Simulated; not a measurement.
# Simulated STM of Cu(111)-(√3×√3)R30°-P, fcc site, part 2 of 3

Wanted: filled- and empty-state images of Cu(111)-(√3×√3)R30°-P, fcc site.

Plane-wave DFT, LDA, built-in PAW (the session's first sound run).

So far, work function, upper face (eV): step 2 (relaxing the slab) 5.56.

## Step 3: Images and spectra

This step: plane-wave DFT, LDA, built-in PAW; Tersoff-Hamann images.

In the Tersoff-Hamann model the current follows the density of the states between the Fermi level and the bias, at the tip's place. That density is a faint tail, so the mesh is dense, empty bands are added and converged tightly, and narrow windows give the spectrum.

input.yaml

```yaml
crystal:
  lattice:
    - [4.4213289857, 0.0, 0.0]
    - [2.2106644929, 3.8289832201, 0.0]
    - [0.0, 0.0, 25.1939832337]
  atoms:
    - { symbol: Cu, position: [1.7e-09, 0.0, 0.3373821409] }
    - { symbol: Cu, position: [0.3333333333, 0.3333333317, 0.3373821409] }
    - { symbol: Cu, position: [0.666666665, 0.6666666683, 0.3373821409] }
    - { symbol: Cu, position: [0.0, 0.6666666667, 0.42010961] }
    - { symbol: Cu, position: [0.3333333333, 0.0, 0.42010961] }
    - { symbol: Cu, position: [0.6666666667, 0.3333333333, 0.42010961] }
    - { symbol: Cu, position: [0.0025128353, 0.330820498, 0.4985241819] }
    - { symbol: Cu, position: [0.3333333333, 0.669179502, 0.4985241819] }
    - { symbol: Cu, position: [0.6641538314, 0.0, 0.4985241819] }
    - { symbol: Cu, position: [-0.0224746808, 0.0, 0.5780876726] }
    - { symbol: Cu, position: [0.3333333333, 0.3558080142, 0.5780876726] }
    - { symbol: Cu, position: [0.6891413475, 0.6441919858, 0.5780876726] }
    - { symbol: P, position: [0.3333333333, 1.0, 0.6374144244] }
kpoints:
  mp_grid: { grid: [18, 18, 1] }
hamiltonian:
  xc: lda
scf:
  occupations: { method: fermi_dirac, width: 0.05 }
  convergence: { dr2_threshold: 1.0e-09 }
  n_extra_bands: 26
efield:
  axis: 3
  dipole_correction: true
  ramp_position: 0.97
  ramp_width: 0.06
output:
  band_densities:
    - { e_range: [-0.1, 0] }
    - { e_range: [-0.5, 0] }
    - { e_range: [-1.0, 0] }
    - { e_range: [0, 0.1] }
    - { e_range: [0, 0.5] }
    - { e_range: [0, 1.0] }
    - { e_range: [-2.0, -1.8] }
    - { e_range: [-1.8, -1.6] }
    - { e_range: [-1.6, -1.4] }
    - { e_range: [-1.4, -1.2] }
    - { e_range: [-1.2, -1.0] }
    - { e_range: [-1.0, -0.8] }
    - { e_range: [-0.8, -0.6] }
    - { e_range: [-0.6, -0.4] }
    - { e_range: [-0.4, -0.2] }
    - { e_range: [-0.2, 0.0] }
    - { e_range: [0.0, 0.2] }
    - { e_range: [0.2, 0.4] }
    - { e_range: [0.4, 0.6] }
    - { e_range: [0.6, 0.8] }
    - { e_range: [0.8, 1.0] }
    - { e_range: [1.0, 1.2] }
    - { e_range: [1.2, 1.4] }
    - { e_range: [1.4, 1.6] }
    - { e_range: [1.6, 1.8] }
    - { e_range: [1.8, 2.0] }
  band_residual_tolerance: 0.0001
  dos: { projected: true, e_range: [-5, 4] }
  write_potential: true
  write_density: true
  volumetric_format: npy
```

Run with:

```bash
dft run input.yaml --threads 4 --pin off --max-ram 6144MiB --backend cpu --events-out ev --progress --plain --runs-dir out
```

Numbers of over 12 decimals in the logs are rounded to 6 here.

Log:

```text
[...]
Crystal: 13 atoms, lattice volume = 426.514 Å³
Basis set: ecut = 420 eV, 8395 PW (Γ)
Bands: 143, of which v1, the nominal top of the filled ones, is band 117 counted from 1 (116 counted from 0)
Symmetry: 6 space group operations
[...]
k-points: 37 of 324 (time reversal used)
[...]
SCF iter   1: F=—  HF=-79390.907164 eV  |F-HF|=—  |Δ(HF+E_count)|=         —  Δρ=1.27e-2  dr2=7.54e-1  ethr=1.77e-3  p=-0.063 e·Å  D=-2.66e-2 V/Å  ΔV_dip=0.67 eV  dr2_dipole=2.33e-1  V_vac-E_F(+/−)=5.61/4.94 eV  ⟨swp⟩=8.0  Hψ=23643  notcnv=0  defer=512
[...]
SCF iter  15: F=-79390.822254 eV  HF=-79390.822254 eV  |F-HF|=1.50e-9  |Δ(HF+E_count)|=  8.73e-11  Δρ=1.91e-7  dr2=1.74e-10  ethr=1.00e-12  p=-0.041 e·Å  D=-1.74e-2 V/Å  ΔV_dip=0.44 eV  dr2_dipole=1.86e-11  V_vac-E_F(+/−)=5.55/5.11 eV  ⟨swp⟩=19.5  Hψ=26613  notcnv=0
SCF 1 converged in 15 iterations: F = -79390.822254 eV  dr2 = 1.74e-10
[...]
SCF converged after 15 iterations
Free energy (F): -79390.822254 eV
[...]
Internal energy: -79390.788004 eV  (E = F + TS)
E sigma→0 (E₀):  -79390.805129 eV
Entropy (-TS):   -0.034250 eV (-2.635 meV/atom)
Fermi energy:    2.413847 eV
Dipole field:    D = -0.017394 V/Å  (p = -0.040998 e·Å, saw-weighted, corrected)
Work function:   Φ+ = 5.5496 eV   Φ− = 5.1114 eV
[...]
--- Band table (eV; the first three rows and the last of 37) ---
  k-point 0: bands = [... 113 lower, 2.4063, 2.4838, 2.4838, 4.7076, 5.6033, 5.6152, 5.6152, 5.9614, ... 22 higher]
  k-point 1: bands = [... 113 lower, 2.3514, 2.4725, 2.4928, 4.6912, 4.8756, 5.2161, 5.4656, 5.9087, ... 22 higher]
  k-point 2: bands = [... 113 lower, 2.1679, 2.4387, 2.6086, 3.9570, 4.5232, 4.8772, 4.9578, 5.4674, ... 22 higher]
  k-point 36: bands = [... 113 lower, 0.7832, 0.7921, 1.2470, 1.2470, 1.7764, 2.9985, 2.9985, 3.9425, ... 22 higher]
--- Band densities, each state counted as filled ---
  window                                       electrons  max residual (eV)  cut levels
  e_range: [-0.1, 0]                            0.376543             2.9e-6           0
  e_range: [-0.5, 0]                            2.709877             2.9e-6           0
  e_range: [-1, 0]                              5.191358             2.9e-6           0
  e_range: [0, 0.1]                             0.290123             9.4e-6           0
  e_range: [0, 0.5]                             2.641975             1.5e-5           0
  e_range: [0, 1]                               4.370370             2.6e-5           0
  e_range: [-2, -1.8]                           8.876543             1.1e-6           0
  e_range: [-1.8, -1.6]                         9.777778             1.2e-6           0
  e_range: [-1.6, -1.4]                         3.111111             2.2e-6           0
  e_range: [-1.4, -1.2]                         1.703704             1.9e-6           0
  e_range: [-1.2, -1]                           1.043210             1.1e-6           0
  e_range: [-1, -0.8]                           0.932099             2.4e-6           0
  e_range: [-0.8, -0.6]                         1.253086             1.8e-6           0
  e_range: [-0.6, -0.4]                         1.037037             2.4e-6           0
  e_range: [-0.4, -0.2]                         0.888889             2.3e-6           0
  e_range: [-0.2, 0]                            1.080247             2.9e-6           0
  e_range: [0, 0.2]                             0.882716             1.2e-5           0
  e_range: [0.2, 0.4]                           1.314815             1.5e-5           0
  e_range: [0.4, 0.6]                           0.746914             2.1e-5           0
  e_range: [0.6, 0.8]                           0.777778             2.6e-5           0
  e_range: [0.8, 1]                             0.648148             1.5e-5           0
  e_range: [1, 1.2]                             0.777778             1.4e-5           0
  e_range: [1.2, 1.4]                           0.462963             1.2e-5           0
  e_range: [1.4, 1.6]                           1.253086             8.0e-6           0
  e_range: [1.6, 1.8]                           0.851852             8.0e-6           0
  e_range: [1.8, 2]                             0.444444             5.2e-6           0
```

Elapsed: 76 s, on 4 threads of Intel Xeon at 2.60GHz (Ice Lake), shared host; peak memory 3.1 GiB; 4.9 min of CPU time.

The column dr2 measures how far the density is from self-consistency, as an energy; F and HF (Harris–Foulkes) agree once it is small.

This step gave:

```
energy at zero smearing        : -79390.8051 eV
work function, upper face      : 5.550 eV
work function, lower face      : 5.111 eV
dipole along the normal        : -0.04100 e·Å
decay constant at -0.1 V       : 1.254 Å⁻¹
decay constant at -0.5 V       : 1.296 Å⁻¹
decay constant at -1 V         : 1.325 Å⁻¹
decay constant at +0.1 V       : 1.196 Å⁻¹
decay constant at +0.5 V       : 1.252 Å⁻¹
decay constant at +1 V         : 1.252 Å⁻¹
step between the vacuum levels : 0.4382 eV
```

Tip height over the top atom over a1 and a2. Constant current at the density 7.693e-06 e/Å^3, sample bias +0.1 V.

Values in Å, 12 rows by 16 columns, each cell a mean:
```
2.96 3.05 3.13 3.18 3.22 3.24 3.24 3.23 3.19 3.14 3.06 2.97 2.88 2.80 2.80 2.87
2.87 2.97 3.05 3.12 3.17 3.20 3.22 3.21 3.19 3.15 3.08 3.00 2.91 2.82 2.77 2.79
2.76 2.85 2.94 3.02 3.08 3.13 3.15 3.16 3.15 3.12 3.07 3.01 2.92 2.83 2.75 2.72
2.69 2.74 2.82 2.90 2.97 3.02 3.06 3.08 3.08 3.07 3.03 2.98 2.91 2.83 2.75 2.69
2.70 2.71 2.74 2.79 2.84 2.89 2.93 2.96 2.97 2.97 2.95 2.92 2.87 2.81 2.76 2.72
2.78 2.78 2.78 2.79 2.79 2.80 2.82 2.84 2.85 2.86 2.85 2.84 2.82 2.80 2.78 2.78
2.89 2.90 2.91 2.90 2.87 2.84 2.81 2.78 2.75 2.74 2.74 2.75 2.77 2.79 2.83 2.86
2.97 3.01 3.02 3.02 2.99 2.96 2.90 2.84 2.77 2.71 2.68 2.69 2.74 2.80 2.87 2.93
3.04 3.08 3.11 3.12 3.11 3.08 3.03 2.97 2.88 2.79 2.72 2.69 2.73 2.81 2.90 2.97
3.07 3.12 3.16 3.18 3.18 3.17 3.13 3.08 3.00 2.91 2.82 2.75 2.75 2.81 2.90 2.99
3.07 3.14 3.19 3.22 3.23 3.23 3.20 3.16 3.10 3.02 2.92 2.83 2.78 2.80 2.88 2.98
3.03 3.11 3.17 3.22 3.24 3.25 3.24 3.21 3.16 3.09 3.01 2.91 2.83 2.80 2.85 2.94
```
Columns: a1 from 0 to 0.967; rows upwards: a2 from 0 to 0.967.

Tip height over the top atom over a1 and a2. Constant current at the density 6.428e-08 e/Å^3, sample bias +0.1 V.

Values in Å, 12 rows by 16 columns, each cell a mean:
```
4.99 5.01 5.03 5.05 5.06 5.07 5.07 5.07 5.05 5.04 5.02 5.00 4.98 4.97 4.97 4.98
4.98 4.99 5.01 5.03 5.05 5.06 5.06 5.06 5.05 5.04 5.02 5.00 4.98 4.97 4.96 4.97
4.96 4.97 4.99 5.01 5.02 5.03 5.04 5.04 5.04 5.03 5.02 5.00 4.99 4.97 4.96 4.96
4.95 4.96 4.97 4.98 5.00 5.01 5.02 5.02 5.02 5.02 5.01 5.00 4.98 4.97 4.96 4.95
4.95 4.96 4.96 4.97 4.97 4.98 4.99 4.99 5.00 5.00 4.99 4.99 4.98 4.97 4.96 4.96
4.96 4.96 4.97 4.97 4.97 4.97 4.97 4.97 4.97 4.98 4.97 4.97 4.97 4.97 4.97 4.97
4.98 4.98 4.98 4.98 4.98 4.97 4.97 4.97 4.96 4.96 4.96 4.96 4.96 4.97 4.97 4.98
5.00 5.00 5.01 5.00 5.00 4.99 4.98 4.97 4.96 4.96 4.95 4.95 4.96 4.97 4.98 4.99
5.01 5.02 5.03 5.03 5.03 5.02 5.01 4.99 4.98 4.97 4.96 4.95 4.96 4.97 4.98 5.00
5.02 5.03 5.04 5.05 5.05 5.05 5.04 5.02 5.00 4.98 4.97 4.96 4.96 4.97 4.98 5.00
5.02 5.04 5.05 5.06 5.07 5.07 5.06 5.04 5.03 5.01 4.99 4.97 4.97 4.97 4.98 5.00
5.01 5.03 5.05 5.06 5.07 5.07 5.07 5.06 5.04 5.02 5.00 4.99 4.97 4.97 4.97 4.99
```
Columns: a1 from 0 to 0.967; rows upwards: a2 from 0 to 0.967.

Tip height over the top atom over a1 and a2. Constant current at the density 7.074e-07 e/Å^3, sample bias +1 V.

Values in Å, 12 rows by 16 columns, each cell a mean:
```
4.99 5.03 5.06 5.10 5.12 5.13 5.13 5.12 5.10 5.07 5.03 4.99 4.96 4.94 4.94 4.95
4.95 4.99 5.03 5.06 5.09 5.11 5.11 5.11 5.10 5.07 5.04 5.00 4.97 4.94 4.92 4.93
4.92 4.94 4.98 5.01 5.04 5.06 5.08 5.08 5.08 5.06 5.03 5.00 4.97 4.94 4.92 4.91
4.90 4.91 4.94 4.96 4.99 5.01 5.03 5.04 5.04 5.03 5.01 4.99 4.97 4.94 4.92 4.90
4.90 4.91 4.92 4.93 4.95 4.96 4.98 4.99 4.99 4.99 4.98 4.97 4.95 4.94 4.92 4.91
4.93 4.93 4.93 4.93 4.93 4.94 4.94 4.95 4.95 4.95 4.95 4.94 4.94 4.94 4.93 4.93
4.96 4.96 4.97 4.96 4.96 4.95 4.94 4.93 4.92 4.92 4.92 4.92 4.92 4.93 4.94 4.95
4.99 5.01 5.01 5.01 5.00 4.98 4.97 4.94 4.92 4.91 4.90 4.90 4.92 4.93 4.95 4.97
5.02 5.04 5.05 5.06 5.05 5.04 5.02 4.99 4.96 4.93 4.91 4.90 4.91 4.93 4.96 4.99
5.03 5.06 5.08 5.09 5.09 5.09 5.07 5.04 5.00 4.97 4.94 4.92 4.92 4.93 4.96 5.00
5.03 5.07 5.10 5.11 5.12 5.12 5.11 5.08 5.05 5.01 4.97 4.94 4.93 4.93 4.96 4.99
5.02 5.06 5.09 5.12 5.13 5.14 5.13 5.11 5.08 5.05 5.01 4.97 4.94 4.94 4.95 4.98
```
Columns: a1 from 0 to 0.967; rows upwards: a2 from 0 to 0.967.

Tip height over the top atom over a1 and a2. Constant current at the density 4.221e-07 e/Å^3, sample bias -1 V.

Ten even steps from '0' (4.91 Å) to '9' (5.13 Å), each cell a mean:
```
345667889999999877654322111122
234567788999999887654432111112
223456678889998887665432111111
112344567788888877665432211000
011233456677777776655432210000
000122344556666666554432210000
000011233445555555544332210000
000001122333444444443322111000
000000111222333333333222111000
000000111111222222222221111100
111111111111111111111111111111
222222221111111000000011111112
233333322221111000000000111222
334444443332211100000000111223
445555555443322110000000012233
455666666555433211000000012234
556677777766554322100000012234
556778888877665433211000112234
566788888888776544321110112234
556788999999887665432111111234
456788999999988765543211111223
456678899999998876543321111223
```
Columns: a1 from 0 to 0.967; rows upwards: a2 from 0 to 0.967.

Density over a1 and a2. Constant height 5 Å over the top atom, sample bias +0.1 V.

Ten even steps from '_' (5.76 × 1e-8 e/Å³) to '@' (7.79 × 1e-8 e/Å³), each cell a mean:
```
::--==++**####%%@@@@@@@@@@@@%%%%##**++==--::::............::
::::--==++**####%%@@@@@@@@@@%%%%##**++====--::......____....
..::::--==++****##%%%%%%%%%%%%%%##****++==--::::....______..
__....::--====++****####%%%%######**++++==--::::....________
____....::----==++++****######******++====--::::....________
______....::::----==++++++++**++++++++==----::::....________
__________....::::----================------::::....________
____________......::::------------------::::::......________
______________........::::::::::::::::::::::........________
________________....................................________
__________................................................__
........................__________________________..........
::::::::::::::::::........________________________..........
::----------------::::::......____________________......::::
----==============------::::....__________________......::::
--====++++++++++++++====----::....________________....::::--
====++++************++++====--::::....____________....::::--
==++++**##############****++==----::....__________....::::--
==++****####%%%%%%%%%%####**++====--::....________....::::--
==++++**##%%%%@@@@@@@@%%%%##****++==--::......____......::--
--==++**##%%%%@@@@@@@@@@@@%%##****++==--::..............::--
--==++**####%%@@@@@@@@@@@@@@%%##**++==----::..............::
```
Columns: a1 from 0 to 0.967; rows upwards: a2 from 0 to 0.967.

Table of local density of states 4 A over the top atom by energy, zero at the Fermi level; values in e/(Å³ eV):

| energy (eV) | mean over the cell | over P (atom 13) | over Cu (atom 10) |
| --- | --- | --- | --- |
| -1.90 | 1.7e-6 | 4.1e-6 | 1.6e-6 |
| -1.70 | 1.6e-6 | 3.1e-6 | 1.5e-6 |
| -1.50 | 1.3e-6 | 2.9e-6 | 1.3e-6 |
| -1.30 | 2.3e-6 | 5.6e-6 | 2.2e-6 |
| -1.10 | 3.1e-6 | 5.2e-6 | 3.0e-6 |
| -0.90 | 3.1e-6 | 5.4e-6 | 3.1e-6 |
| -0.70 | 4.8e-6 | 1.0e-5 | 4.6e-6 |
| -0.50 | 2.6e-6 | 4.9e-6 | 2.6e-6 |
| -0.30 | 1.4e-5 | 2.3e-5 | 1.4e-5 |
| -0.10 | 5.0e-6 | 9.2e-6 | 5.0e-6 |
| -0.05 | 4.8e-6 | 7.8e-6 | 4.8e-6 |
| 0.05 | 7.0e-6 | 1.0e-5 | 7.0e-6 |
| 0.10 | 1.2e-5 | 1.9e-5 | 1.2e-5 |
| 0.30 | 1.5e-5 | 2.9e-5 | 1.5e-5 |
| 0.50 | 4.7e-6 | 7.2e-6 | 4.7e-6 |
| 0.70 | 5.8e-6 | 9.6e-6 | 5.8e-6 |
| 0.90 | 5.4e-6 | 1.2e-5 | 5.3e-6 |
| 1.10 | 8.2e-6 | 1.3e-5 | 8.2e-6 |
| 1.30 | 6.5e-6 | 1.1e-5 | 6.4e-6 |
| 1.50 | 1.3e-5 | 2.2e-5 | 1.2e-5 |
| 1.70 | 8.4e-6 | 1.3e-5 | 8.4e-6 |
| 1.90 | 4.2e-6 | 4.9e-6 | 4.3e-6 |

States from 0 to 0.1 eV. Planar mean of the window's density against height over the top atom:

| height over the top atom (Å) | planar mean of the window's density (e/Å³) |
| --- | --- |
| 1.50 | 3.1e-4 |
| 1.75 | 1.7e-4 |
| 2.00 | 8.9e-5 |
| 2.25 | 4.8e-5 |
| 2.50 | 2.6e-5 |
| 2.75 | 1.4e-5 |
| 3.00 | 7.7e-6 |
| 3.25 | 4.2e-6 |
| 3.50 | 2.3e-6 |
| 3.75 | 1.3e-6 |
| 4.00 | 7.0e-7 |
| 4.25 | 3.9e-7 |
| 4.50 | 2.1e-7 |
| 4.75 | 1.2e-7 |
| 5.00 | 6.4e-8 |
| 5.25 | 3.5e-8 |
| 5.50 | 1.9e-8 |
| 5.75 | 1.1e-8 |
| 6.00 | 5.8e-9 |
| 6.25 | 3.2e-9 |
| 6.50 | 1.7e-9 |
| 6.75 | 9.5e-10 |
| 7.00 | 5.1e-10 |
| 7.25 | 2.7e-10 |

Projected DOS per atom over height of the atomic layer and energy from the Fermi level. Layers: Cu3 Cu3 Cu3 Cu3 P from below.

Values in states/eV, 22 rows by 5 columns, each cell a mean:
```
0.04 0.04 0.07 0.08 0.17
0.05 0.05 0.06 0.08 0.17
0.06 0.08 0.08 0.10 0.21
0.11 0.12 0.13 0.14 0.36
0.08 0.08 0.07 0.08 0.13
0.18 0.18 0.15 0.16 0.42
0.17 0.17 0.13 0.14 0.41
0.19 0.19 0.13 0.16 0.59
0.26 0.22 0.19 0.19 0.77
0.26 0.25 0.21 0.25 1.31
0.30 0.24 0.27 0.30 1.36
0.39 0.32 0.33 0.30 1.01
0.49 0.35 0.39 0.42 0.88
3.67 2.59 1.51 0.62 0.51
4.69 3.60 3.68 2.39 0.50
3.86 2.63 3.74 3.29 0.60
4.74 2.85 2.34 2.99 0.45
2.61 3.33 3.41 3.67 0.46
2.11 2.67 2.62 3.00 0.75
1.24 2.10 1.69 2.91 0.84
0.88 2.27 2.35 2.27 0.73
0.54 1.32 1.44 1.39 0.58
```
Columns: height of the atomic layer (Å) from 8.5 to 16.1 (not evenly spaced); rows upwards: energy from the Fermi level (eV) from -4.97 to 3.92.

Band density in the ca plane at fractional y = 0.000, with atoms of Cu and P within 0.2 Å of it.

Ten steps, logarithmic in the rise over the least value, from '0' (0.000 Å⁻³) to '9' (0.064 Å⁻³), each cell a mean:
```
11376211222211111148983222100000000000000000
11133112222111121234652110000000000000000000
11111122222112441121121111000000000000000000
11111122222114774111112332210000000000000000
11111112222113663111224454321000000000000000
11211111222111332111235666532000000000000000
11211111354111221111235666542100000000000000
11111101586101111100124434542100000000000000
11211101475111111101234555542100000000000000
11222111232111111123335676532100000000000000
12255111222211111125644565431000000000000000
12487211222211111127984444321000000000000000
```
Columns run along c (16.0 Å, from fractional 0.29 to 0.93 of the cell), rows up along a (4.4 Å). Atoms in or near the plane, at fractional coordinates: Cu at (0.34, 0.00), Cu at (0.42, 0.33), Cu at (0.50, 0.66), Cu at (0.58, 0.98), P at (0.64, 0.33).

Band density in the ca plane at fractional y = 0.000, with atoms of Cu and P within 0.2 Å of it.

Ten steps, logarithmic in the rise over the least value, from '0' (0.00 Å⁻³) to '9' (0.43 Å⁻³), each cell a mean:
```
12477211111111222247983221100000000000000000
11243111221112222235652111000000000000000000
11222112221113552222221111100000000000000000
11222111211125884222112222210000000000000000
12222111121113774211223444321000000000000000
12222211222211332111234555532100000000000000
22222211354222221111235556542100000000000000
22222212586222111001235424653100000000000000
22222211575222111011235545643100000000000000
22233211233221111123335666542100000000000000
22355211122111111125643555431000000000000000
23588311111111122127983333211000000000000000
```
Columns run along c (16.0 Å, from fractional 0.29 to 0.93 of the cell), rows up along a (4.4 Å). Atoms in or near the plane, at fractional coordinates: Cu at (0.34, 0.00), Cu at (0.42, 0.33), Cu at (0.50, 0.66), Cu at (0.58, 0.98), P at (0.64, 0.33).

Band density in the ca plane at fractional y = 0.000, with atoms of Cu and P within 0.2 Å of it.

Ten steps, logarithmic in the rise over the least value, from '0' (0.00 × 1e-1 Å⁻³) to '9' (7.59 × 1e-1 Å⁻³), each cell a mean:
```
23587311111111222247984221100000000000000000
12243111221112222234642211000000000000000000
12222111221123553222222211100000000000000000
12222111111125895222222222110000000000000000
12222211122224785211223444321000000000000000
22222211222222343111234555432100000000000000
22222211464222221111234555542100000000000000
22222212687332211101234424653100000000000000
22222212576322211111234545643100000000000000
22333211233222221112334566542100000000000000
23366311122222221124643455431000000000000000
23698411111111222137983333211000000000000000
```
Columns run along c (16.0 Å, from fractional 0.29 to 0.93 of the cell), rows up along a (4.4 Å). Atoms in or near the plane, at fractional coordinates: Cu at (0.34, 0.00), Cu at (0.42, 0.33), Cu at (0.50, 0.66), Cu at (0.58, 0.98), P at (0.64, 0.33).

By hand: a state at energy E under a flat barrier decays with κ = 0.512 √(barrier in eV) Å⁻¹. For the window at +0.1 V the mean barrier is 5.55 − (+0.05) = 5.50 eV, so κ = 1.20 Å⁻¹ for states at the zone centre; the fit gives 1.20 Å⁻¹. The two agree.

Over the biases and setpoints the corrugation runs from 0.12 to 0.72 Å.

(Part 2 of 3 ends here.)

[Logs are printed without paths, hosts, clocks, repeated set-up lines and the standing remarks that a program may print on its own settings, such as how far it seeks lower states.]

[Hosts, paths, dates, database ids (printed as entryN), source tags and the programs' standing remarks are cut or masked in the printed files.]
